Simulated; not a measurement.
# A low-energy model for Te2Rh (1T sheet): bands, U and J

Wanted: the parameters of a Hubbard-Kanamori model for Te2Rh (1T sheet).

Method: non-magnetic LDA, then constrained RPA, plane waves, PAW.

## 1. The structure

The cell holds 3 atoms: 1 Rh and 2 Te. Cell: a = 3.748 Å, b = 3.748 Å, c = 30.489 Å, α = 90.0°, β = 90.0°, γ = 120.0°. Vacuum lies along c.

As a file:

```cif
data_structure
_symmetry_space_group_name_H-M 'P 1'
_symmetry_Int_Tables_number 1
_cell_length_a 3.7481
_cell_length_b 3.7481
_cell_length_c 30.4886
_cell_angle_alpha 90.000
_cell_angle_beta 90.000
_cell_angle_gamma 120.000
_cell_volume 370.92
loop_
_atom_site_label
_atom_site_type_symbol
_atom_site_fract_x
_atom_site_fract_y
_atom_site_fract_z
_atom_site_occupancy
Rh1 Rh 0.00000 0.00000 0.31724 1
Te2 Te 0.33333 0.66667 0.36504 1
Te3 Te 0.66667 0.33333 0.26944 1
```

The structure was relaxed with LDA. The structure was generated from a model, not taken from a measurement. The runs that relaxed it are not among those shown. The program's search for lower electronic states was switched off, so nothing shows that the state found is the lowest. Spin-orbit coupling is left out unless a step names it. The default PAW set here is soft_2. Its files were made with PBE. The Coulomb interaction is cut off across the vacuum.

## 2. LDA bands and orbital weights

This step: DFT, LDA, plane waves, PAW.

input.yaml reads:

```yaml
crystal:
  lattice:
    - [2.65029077, 0.0, -2.65029077]
    - [-2.65029077, 2.65029077, 0.0]
    - [17.60259385, 17.60259385, 17.60259385]
  atoms:
    - { symbol: Rh, position: [0.0, 0.0, 0.3172382753] }
    - { symbol: Te, position: [0.3333333333, 0.6666666667, 0.3650384812] }
    - { symbol: Te, position: [0.6666666667, 0.3333333333, 0.2694380695] }
  periodic: [true, true, false]
kpoints:
  mp_grid: { grid: [6, 6, 1] }
  band_path:
    path:
      - [0.0, 0.0, 0.0]
      - [0.5, 0.0, 0.0]
      - [0.33333333, 0.33333333, 0.0]
      - [0.0, 0.0, 0.0]
    npoints: 10
hamiltonian:
  xc: lda
scf:
  occupations: { method: gaussian, width: 0.08 }
  n_extra_bands: 19
  max_iter: 150
  lower_state_search: "off"
output:
  eigenvalues: true
  forces: true
  stress: true
  fatbands: true
  write_density: true
  write_potential: true
  elf: true
  volumetric_format: npy
```

The run is started by

```
dft run input.yaml --threads 4 --pin off --max-ram 14745MiB --backend cpu --events-out ev --progress --plain --runs-dir out
```

Numbers of over 12 decimals in the logs are rounded to 6 here.

Log:

```text
scf.n_extra_bands = 19 over 25 filled bands (N_el = 49.0): the run solves 44 bands
Engine: dft, aarch64-unknown-linux-gnu
Pseudopotentials: kind: paw
Pseudopotential: Rh, paw, valence charge 17, recommended cutoff 420 eV (normal), Rh.paw
Pseudopotential: Te, paw, valence charge 16, recommended cutoff 420 eV (normal), Te.paw
Functional definition: SPW92
  exchange = slater_x
  correlation = pw_c
Crystal: 3 atoms, lattice volume = 370.924 Å³
Basis set: ecut = 420 eV, 7325 PW (Γ)
Bands: 44, of which v1, the nominal top of the filled ones, is band 25 counted from 1 (24 counted from 0)
Symmetry: 12 space group operations
Space group: P-3m1 (ITA 164), of the structure as read, at distance tolerance 7.2e-5 Å
k-points: 7 of 36
Non-local potential: Rh, projectors of the file, l = 0: 3, l = 1: 2, l = 2: 2, l = 3: 1
Non-local potential: Te, projectors of the file, l = 0: 2, l = 1: 2, l = 2: 2, l = 3: 2
PAW form: soft (Blöchl's): semilocal exchange-correlation on the pseudo side does not see the compensation charge
PAW frozen core: Rh, regenerated for the run's functional, and the local potential with it (the file was generated under x = pbe(κ = 0.804, μ = 0.219515), c = pbe(β = 0.066725))
PAW frozen core: Te, regenerated for the run's functional, and the local potential with it (the file was generated under x = pbe(κ = 0.804, μ = 0.219515), c = pbe(β = 0.066725))
PAW one-centre angular grid: Rh, 590 points (default); XC on 64 Gauss nodes
PAW one-centre angular grid: Te, 590 points (default); XC on 64 Gauss nodes
Initial density: superposition of atomic densities (neutral atoms: chi_scale 0, normalization atom), corrected by the library's trained network
Initial wavefunctions: pseudopotential atomic-orbital guess
Functional: x = slater, c = lda
SCF iter   1: F=—  HF=-19933.699402 eV  |F-HF|=—  |Δ(HF+E_count)|=         —  Δρ=2.64e-3  dr2=1.59e-2  ethr=1.77e-3  ⟨swp⟩=12.4  Hψ=2223  notcnv=0  defer=60
preconditioner: auto → LDOS  [insulator: Δε(μ)=0.376 eV  Ē_g=11.999 eV  σ=0.080 eV  W_gap=0.82  n_scr=36 (ndim 8)  ℏωp=8.8 eV  f_vac=0.770  D(μ)=2.94/eV (n_scr^D=10)  ε∞_Penn≈1.5  β→1.0]
SCF iter   2: F=—  HF=-19933.696399 eV  |F-HF|=—  |Δ(HF+E_count)|=   3.00e-3  Δρ=8.02e-4  dr2=1.87e-3  ethr=3.24e-5  ⟨swp⟩=3.0  Hψ=637  notcnv=0  defer=96
SCF iter   3: F=—  HF=-19933.695749 eV  |F-HF|=—  |Δ(HF+E_count)|=   6.50e-4  Δρ=2.81e-4  dr2=2.78e-4  ethr=3.83e-6  ⟨swp⟩=3.0  Hψ=446  notcnv=0  defer=96
SCF iter   4: F=—  HF=-19933.695710 eV  |F-HF|=—  |Δ(HF+E_count)|=   3.94e-5  Δρ=7.09e-5  dr2=5.51e-5  ethr=5.67e-7  ⟨swp⟩=3.0  Hψ=435  notcnv=0  defer=96
SCF iter   5: F=—  HF=-19933.695814 eV  |F-HF|=—  |Δ(HF+E_count)|=   1.04e-4  Δρ=3.25e-5  dr2=6.31e-6  ethr=1.12e-7  ⟨swp⟩=2.7  Hψ=439  notcnv=0  defer=96
SCF iter   6: F=—  HF=-19933.695817 eV  |F-HF|=—  |Δ(HF+E_count)|=   2.73e-6  Δρ=6.38e-6  dr2=5.46e-7  ethr=1.29e-8  ⟨swp⟩=3.1  Hψ=452  notcnv=0  defer=96
SCF iter   7: F=-19933.695817 eV  HF=-19933.695817 eV  |F-HF|=1.73e-8  |Δ(HF+E_count)|=   2.20e-7  Δρ=1.53e-6  dr2=8.48e-9  ethr=2.04e-10  ⟨swp⟩=34.9  Hψ=3918  notcnv=0
SCF 1 converged in 7 iterations: F = -19933.695817 eV  dr2 = 8.48e-9
  greatest PAW one-centre occupation: 1.000 electrons in one spin orbital (limit 2), on the Rh atom at site 0 (counted from 0), in its partial waves of l = 0
NSCF: frozen V_eff on 31 k-points
WARN: The output density's exchange-correlation potential varies sharply where the density is thin. Do not read a vacuum level from v_tot or v_xc, or from such a field of the output density. On a cell that repeats whose density bears no net charge and no dipole along the vacuum's axis use v_es (v_loc + v_h of the components); under efield.dipole_correction with no amplitude use v_es + v_field, which holds any externa [...]
SCF converged after 7 iterations
Free energy (F): -19933.695817 eV
Harris-Foulkes:  -19933.695817 eV  (|F-HF|=1.73e-8)
Internal energy: -19933.686469 eV  (E = F + TS)
E sigma→0 (E₀):  -19933.691143 eV
Entropy (-TS):   -0.009348 eV (-3.116 meV/atom)
Fermi energy:    -5.110574 eV
--- Per-component energies (eV) ---
  E_band       = -1510.217705
  E_kinetic    = 942.136983
  E_local      = -114235.938845  (includes V_loc(G=0)·N_el)
  E_nonlocal   = -247.049543
  E_hartree    = 56781.157836
  E_xc         = -469.257087
  E_vxc        = -489.172883  (∫ρ·V_xc dr)
  E_paw        = -12486.072835  (= ΣΔE_a)
  E_vpaw       = -1042.525734  (= ΣTr[D̂ρ^β])
  E_aug_tail   = 0.000391  (compensation charges beyond the density's cutoff)
  E_ewald      = 49779.356826
  E_core_change = 1.979805  (= ΣΔE_core)
  E_smearing   = -0.009348  (= −TS)
  E_closure    = -0.000000  (closes the sum)
  Σ components = -19933.695817   (vs F -19933.695817, Δ=0.00e0)
--- Forces (eV/Å), atoms counted from 1 ---
  atom   1  Rh    -0.00000000     0.00000000    -0.00000000
  atom   2  Te     0.00166241     0.00166241     0.00166241
  atom   3  Te    -0.00166241    -0.00166241    -0.00166241
  max |Σ_I F_I| component: 1.30e-18 eV/Å
--- 2D stress c σ (N/m, compression-positive) ---
       -0.010043       0.005022       0.005022
        0.005022      -0.010043       0.005022
        0.005022       0.005022      -0.010043
  P = ½ c Tr σ = -0.0151 N/m
--- Band table (eV; the first three rows and the last of 7) ---
  k-point 0: bands = [... 21 lower, -6.2068, -5.9783, -4.2653, -4.2653, -1.8945 (-1.8945°), -1.8945 (-1.8945°), -0.7821 (-0.7829°), -0.5080 (-0.5109°), ... 15 higher]
  k-point 1: bands = [... 21 lower, -6.5684, -5.5173, -5.0626, -4.4832, -3.4909, -2.3186, -0.3144 (-0.3156°), -0.1025 (-0.1058°), ... 15 higher]
  k-point 2: bands = [... 21 lower, -6.9540, -6.4690, -5.6575, -5.4425, -3.3141, -2.4674, -0.5117, 0.7441 (0.7438°), ... 15 higher]
  k-point 6: bands = [... 21 lower, -7.8088, -6.8976, -5.8476, -5.8476, -3.6383, -3.6383, 0.2478, 1.7426, ... 15 higher]
  ° read free of the cell's end (the report's vacuum.weakly_bound_levels)
  °? not known for the slab's own: over its row's bound_up_to_ev there, or no deeper under its free states than its continued_xc_part_ev in size
```

Run time: 9.3 s. Hardware: 4 threads of Arm Neoverse V2, shared host; peak memory 0.75 GiB; 36 s of CPU time.

The column dr2 measures how far the density is from self-consistency, as an energy; F and HF (Harris–Foulkes) agree once it is small.

Electronic bands along the path, in eV, zero at the Fermi level:

| point | band 22 | band 23 | band 24 | band 25 | band 26 | band 27 | band 28 | band 29 |
| --- | --- | --- | --- | --- | --- | --- | --- | --- |
| Γ | -1.10 | -0.87 | 0.85 | 0.85 | 3.22 | 3.22 | 4.33 | 4.60 |
| halfway | -1.71 | -0.58 | -0.32 | 0.22 | 1.35 | 2.66 | 5.03 | 5.40 |
| M | -1.69 | -1.65 | -1.34 | -1.20 | 2.33 | 2.68 | 4.48 | 5.32 |
| halfway | -2.18 | -1.63 | -1.05 | -0.75 | 1.55 | 2.13 | 5.24 | 6.12 |
| K | -2.70 | -1.79 | -0.74 | -0.74 | 1.47 | 1.47 | 5.36 | 6.85 |
| halfway | -1.67 | -0.84 | -0.46 | 0.06 | 1.40 | 2.02 | 5.48 | 5.51 |
| Γ | -1.10 | -0.87 | 0.85 | 0.85 | 3.22 | 3.22 | 4.33 | 4.60 |

Of the projections kept (Rh 4d, Te 5p), the largest for each band there; the rest of the weight can lie on other orbitals:

| point | band 22 | band 23 | band 24 | band 25 | band 26 | band 27 | band 28 | band 29 |
| --- | --- | --- | --- | --- | --- | --- | --- | --- |
| Γ | Rh 4d 0.65 | Te 5p 0.98 | Te 5p 0.98 | Te 5p 0.98 | Te 5p 0.74 | Te 5p 0.74 | Te 5p 0.02 | - |
| M | Te 5p 0.97 | Rh 4d 0.99 | Te 5p 0.97 | Rh 4d 0.81 | Te 5p 0.54 | Te 5p 0.71 | Te 5p 0.20 | Te 5p 0.01 |
| K | Te 5p 0.97 | Rh 4d 0.91 | Rh 4d 0.63 | Rh 4d 0.63 | Te 5p 0.56 | Te 5p 0.56 | Te 5p 0.17 | Te 5p 0.03 |
| Γ | Rh 4d 0.65 | Te 5p 0.98 | Te 5p 0.98 | Te 5p 0.98 | Te 5p 0.74 | Te 5p 0.74 | Te 5p 0.02 | - |

Valence density in the ca plane at fractional y = 0.333, with atoms of Te within 0.2 Å of it. It is the smooth field of the valence electrons, not physical close to the nuclei.

Ten steps, logarithmic in the rise over the least value, from '0' (0 e/Å³) to '9' (14 e/Å³), each cell a mean:
```
00000000000000000123333221111110000000000000
00000000000000001246764211111000000000000000
00000000000000001358985311000000000000000000
00000000000000001359985311000000000000000000
00000000000000001247864211111000000000000000
00000000000000000123433221111110000000000000
00000000000000000012222222222210000000000000
00000000000000000001112233333221000000000000
00000000000000000001112333333221000000000000
00000000000000000011222222222211000000000000
```
Columns run along c (16.0 Å, from fractional 0.03 to 0.56 of the cell), rows up along a (3.7 Å). Atoms in or near the plane, at fractional coordinates: Te at (0.27, 0.67).

Electrostatic potential energy in the ca plane at fractional y = 0.333, with atoms of Te within 0.2 Å of it. With pseudopotentials it is smooth inside the atoms' cores, unlike the true potential.

Values in eV, 6 rows by 16 columns, each cell a mean:
```
  0   0   0   0   0  -1  -9 -16  -8  -3  -4  -1   0   0   0   0
  0   0   0   0   0  -1 -11  -1 -11  -2  -2  -1   0   0   0   0
  0   0   0   0   0  -1 -11  -5 -11  -2  -2  -1   0   0   0   0
  0   0   0   0   0   0  -6 -14  -7  -4  -6  -2   0   0   0   0
  0   0   0   0   0   0  -2  -3  -7  -9 -12  -3   0   0   0   0
  0   0   0   0   0   0  -2  -5  -6  -8 -10  -3   0   0   0   0
```
Columns run along c (16.0 Å, from fractional 0.03 to 0.56 of the cell; values clipped at the 3rd and 97th percentile), rows up along a (3.7 Å). Atoms in or near the plane, at fractional coordinates: Te at (0.27, 0.67).

## 3. Constrained RPA: Rh t2g + anion p, bands v9 to v1, 6×6×1 mesh, medium accuracy

Constrained RPA screens the interaction with every transition except those inside the target bands, which a later many-body model would treat itself.

This step: constrained RPA on LDA, plane waves, PAW.

input.yaml, the sections that differ from step 2:

```yaml
kpoints:
  mp_grid: { grid: [6, 6, 1] }
output:
  crpa:
    kmesh: [6, 6, 1]
    target_bands: [v9, v1]
    projections:
      - { species: Rh, l: d, shell: 4, orbitals: [dxz, dyz, dxy] }
      - { species: Te, l: p, shell: 5 }
  local_orbitals:
    kmesh: [12, 12, 1]
    orbitals:
      - { species: Rh, l: d, shell: 4, orbitals: [dxz, dyz, dxy] }
      - { species: Te, l: p, shell: 5 }
    window: { bands: [v9, v1] }
    seedname: lo
# crystal, hamiltonian, scf: as in step 2
```

Log:

```text
[...]
Crystal: 3 atoms, lattice volume = 370.924 Å³
Basis set: ecut = 420 eV, 7325 PW (Γ)
Bands: 44, of which v1, the nominal top of the filled ones, is band 25 counted from 1 (24 counted from 0)
Symmetry: 12 space group operations
[...]
k-points: 7 of 36
[...]
SCF iter   1: F=—  HF=-19933.699502 eV  |F-HF|=—  |Δ(HF+E_count)|=         —  Δρ=2.64e-3  dr2=1.59e-2  ethr=1.77e-3  ⟨swp⟩=12.4  Hψ=2223  notcnv=0  defer=60
[...]
SCF iter   7: F=-19933.695817 eV  HF=-19933.695817 eV  |F-HF|=1.65e-8  |Δ(HF+E_count)|=   2.21e-7  Δρ=1.53e-6  dr2=9.26e-9  ethr=2.04e-10  ⟨swp⟩=23.9  Hψ=2566  notcnv=0
SCF 1 converged in 7 iterations: F = -19933.695817 eV  dr2 = 9.26e-9
[...]
NSCF: frozen V_eff on 22 k-points
[...]
cRPA screening: q 1/36
cRPA screening: q 2/36
cRPA screening: q 6/36 (q-point 3)
cRPA screening: q 10/36 (q-point 4)
cRPA screening: q 12/36 (q-point 8)
cRPA screening: q 14/36 (q-point 9)
cRPA screening: q 18/36 (q-point 10)
cRPA screening: q 22/36 (q-point 11)
cRPA screening: q 26/36 (q-point 12)
cRPA screening: q 28/36 (q-point 15)
cRPA screening: q 30/36 (q-point 16)
cRPA screening: q 34/36 (q-point 17)
cRPA screening: q 36/36 (q-point 22)
SCF converged after 7 iterations
Free energy (F): -19933.695817 eV
[...]
Internal energy: -19933.686469 eV  (E = F + TS)
E sigma→0 (E₀):  -19933.691143 eV
Entropy (-TS):   -0.009348 eV (-3.116 meV/atom)
Fermi energy:    -5.110574 eV
[...]
--- Band table (eV; the first three rows and the last of 7) ---
  k-point 0: bands = [... 21 lower, -6.2068, -5.9783, -4.2653, -4.2653, -1.8945, -1.8945, -0.7821, -0.5080, ... 15 higher]
  k-point 1: bands = [... 21 lower, -6.5684, -5.5173, -5.0626, -4.4832, -3.4909, -2.3186, -0.3144, -0.1025, ... 15 higher]
  k-point 2: bands = [... 21 lower, -6.9540, -6.4690, -5.6575, -5.4425, -3.3141, -2.4674, -0.5117, 0.7441, ... 15 higher]
  k-point 6: bands = [... 21 lower, -7.8088, -6.8976, -5.8476, -5.8476, -3.6383, -3.6383, 0.2478, 1.7426, ... 15 higher]
  the weakly bound empty levels are not read free of the cell's end (no_gap_told)
--- cRPA (band scheme, projected local orbitals): target bands 17..25 (1-based), 9 Wannier function(s), 6×6×1 mesh, 50 bands' worth read of 55 solved, ecut_chi 136.0 eV, v(q+G=0) probe_charge, pair densities all_electron ---
  bands read: the sum over 50 bands ends inside a degenerate multiplet in 1 slot, whose members it reads at an even weight; the widest, k=0: bands 50 to 51 (counted from 1) at 1/2 each
  χ-basis size per q: N_G = 1314..1365
  window electrons = 17.0000, filled by tetrahedron_uncorrected; constrained ε̄⁻¹(q = 0, 0) head = 0.509466; min gauge Gram eig = 0.2185
  Kanamori averages over each shell's own Wannier functions (sites counted from 0, functions from 1):
  Each shell's averages of U are screened by what lies outside the whole window alone: parameters of one model of all the shells.
    Site 0, 4D, 3 of 5 d orbitals (Wannier functions 1, 2, 3; wannier90's mr 2, 3, 5):
      screened: U = 3.2796 eV, U' = 2.3986 eV, J = 0.4300 eV
      screened, to within: U = 1.1e-2 eV, U' = 1.1e-2 eV, J = 7.7e-4 eV
      bare: V = 15.4841 eV, V' = 14.2398 eV, J = 0.6098 eV
    Site 1, 5P, 3 of 3 p orbitals (Wannier functions 4, 5, 6; wannier90's mr 1, 2, 3):
      screened: U = 2.5844 eV, U' = 1.8177 eV, J = 0.2100 eV
      screened, to within: U = 5.4e-3 eV, U' = 5.4e-3 eV, J = 7.3e-4 eV
      bare: V = 9.2498 eV, V' = 7.4455 eV, J = 0.3848 eV
    Site 2, 5P, 3 of 3 p orbitals (Wannier functions 7, 8, 9; wannier90's mr 1, 2, 3):
      screened: U = 2.5844 eV, U' = 1.8177 eV, J = 0.2100 eV
      screened, to within: U = 5.4e-3 eV, U' = 5.4e-3 eV, J = 7.3e-4 eV
      bare: V = 9.2498 eV, V' = 7.4455 eV, J = 0.3848 eV
  Hermiticity witness max|P − P†| over intra, direct and exchange elements: 1.69e-14 eV (screened), 5.53e-17 eV (bare)
  Reality witness max|Im| over intra, direct and exchange elements: 2.64e-12 eV (screened), 6.34e-12 eV (bare)
```

It took 11 min on 4 threads; peak memory 2.2 GiB; 45 min of CPU time.

Numbers from this step:

| Property | Result |
| --- | --- |
| U | 3.280 eV |
| U prime (inter-orbital) | 2.399 eV |
| J | 0.4300 eV |
| bare V | 15.48 eV |
| bare J | 0.6098 eV |
| stated bound on U | 0.01035 eV |
| U over bare V | 0.2118 |
| electrons in the window | 17.00 |
| head of the constrained inverse dielectric matrix | 0.5095 |
| least eigenvalue of the projection's overlap | 0.2185 |
| target functions | 9 |
| bands in the sums | 50 |
| r.m.s. miss of the model bands | 0.004895 eV |
| width of the target bands | 6.646 eV |
| weight of the projected orbitals in the window | 0.9503 |

On the Rh t2g shell, screening brings the on-site interaction from 15.5 eV down to U = 3.28 eV.

Kanamori averages over each shell's functions. Crpa shells, by row:

| site | element | shell | orbitals | U (eV) | U' (eV) | J (eV) | bare V (eV) | bare V' (eV) | bare J (eV) | bound on U (eV) |
| --- | --- | --- | --- | --- | --- | --- | --- | --- | --- | --- |
| 1 | Rh | 4D | 3 | 3.28 | 2.399 | 0.43 | 15.48 | 14.24 | 0.6098 | 0.01035 |
| 2 | Te | 5P | 3 | 2.584 | 1.818 | 0.21 | 9.25 | 7.445 | 0.3848 | 0.005368 |
| 3 | Te | 5P | 3 | 2.584 | 1.818 | 0.21 | 9.25 | 7.445 | 0.3848 | 0.005368 |

Projected local orbitals of the target window. Electronic bands along the path, in eV, zero at the Fermi level; # counts the bands kept:

| point | #6 | #7 | #8 | #9 |
| --- | --- | --- | --- | --- |
| Γ | -1.10 | -0.87 | 0.85 | 0.85 |
| halfway | -1.71 | -0.58 | -0.32 | 0.22 |
| M | -1.69 | -1.65 | -1.34 | -1.20 |
| halfway | -2.18 | -1.63 | -1.05 | -0.75 |
| K | -2.70 | -1.79 | -0.74 | -0.74 |
| halfway | -1.67 | -0.84 | -0.46 | 0.06 |
| Γ | -1.10 | -0.87 | 0.85 | 0.85 |

The same for Kohn-Sham, solved directly:

| point | #6 | #7 | #8 | #9 |
| --- | --- | --- | --- | --- |
| Γ | -1.10 | -0.87 | 0.85 | 0.85 |
| M | -1.69 | -1.65 | -1.34 | -1.20 |
| K | -2.70 | -1.79 | -0.74 | -0.74 |
| Γ | -1.10 | -0.87 | 0.85 | 0.85 |

The first set of electronic bands as a text plot (rows in eV):

```
    0.7 |*******                                           ******
    0.4 |   **  **                                       ****
    0.2 |     **  **                                *******
   -0.1 |       **  **                         *****  ***
   -0.4 |     **********                     **     *******
   -0.7 | ****    **  ****        ***********     **       *****
   -1.0 |*          **  ****   *** *****   ****     **          *
   -1.2 |*****            ***** ***            *****       ******
   -1.5 |     ****    **      ******         *******  *****
   -1.8 |         **************    *********  ***  **
   -2.1 |               **    ******
   -2.3 |***************        **  **       **            ******
   -2.6 |     **                  *   *******            **
   -2.9 |                          *     **           ***
   -3.2 |       **                  *****  ****   ****
   -3.4 |         **    ****       **        *******
   -3.7 |             **    *********          *****
   -4.0 |**********************      *       **     *************
   -4.3 |   ****  **  **********      **   **       *****  *****
   -4.6 |       ****            ******  *         *********
   -4.8 | ******    **                **************       *****
   -5.1 |*            **              **   ****                 *
   -5.4 |               **         ***
   -5.7 |                 *********
         Γ                   M           K                      Γ
```

Onsite levels, by row:

| orbital | level less Fermi level (eV) |
| --- | --- |
| Rh1 dxz | -2.111 |
| Rh1 dyz | -2.111 |
| Rh1 dxy | -2.111 |
| Te2 pz | -2.828 |
| Te2 px | -2.828 |
| Te2 py | -2.828 |
| Te3 pz | -2.828 |
| Te3 px | -2.828 |
| Te3 py | -2.828 |

Largest distinct elements between sites. Hoppings, by row:

| from | to | cell | distance (Å) | t (eV) |
| --- | --- | --- | --- | --- |
| Te2 pz | Te3 pz | 1 1 0 | 5.218 | 1.035 |
| Te2 px | Rh1 dxz | 1 1 0 | 2.609 | -0.6419 |
| Te2 px | Te3 px | -1 0 0 | 3.63 | 0.3758 |
| Te3 py | Te3 py | 0 1 0 | 3.748 | 0.2997 |
| Te2 px | Te2 py | 0 -1 0 | 3.748 | -0.2829 |
| Rh1 dxy | Rh1 dxy | 0 1 0 | 3.748 | -0.2172 |
| Rh1 dxz | Te3 px | -2 0 0 | 5.908 | -0.1227 |
| Te3 py | Te2 py | 2 2 0 | 8.329 | 0.1205 |
| Te2 px | Te3 pz | 1 1 0 | 5.218 | -0.0922 |
| Te2 py | Te3 py | 0 1 0 | 3.63 | -0.084 |
| Te2 py | Rh1 dxz | -1 0 0 | 4.567 | -0.0771 |
| Rh1 dxz | Te2 pz | -1 -1 0 | 2.609 | -0.0687 |

(Part 1 of 2 ends here.)

[Paths, hosts, dates, memory and timing lines, banners, echoed tables and standing remarks are left out of the program output.]

[Logs are printed without paths, hosts, clocks, repeated set-up lines and the standing remarks that a program may print on its own settings, such as how far it seeks lower states.]

[Runs of the session that timed out or met a known fault of the program may be left out.]

[Hosts, paths, dates, database ids (printed as entryN), source tags and the programs' standing remarks are cut or masked in the printed files.]
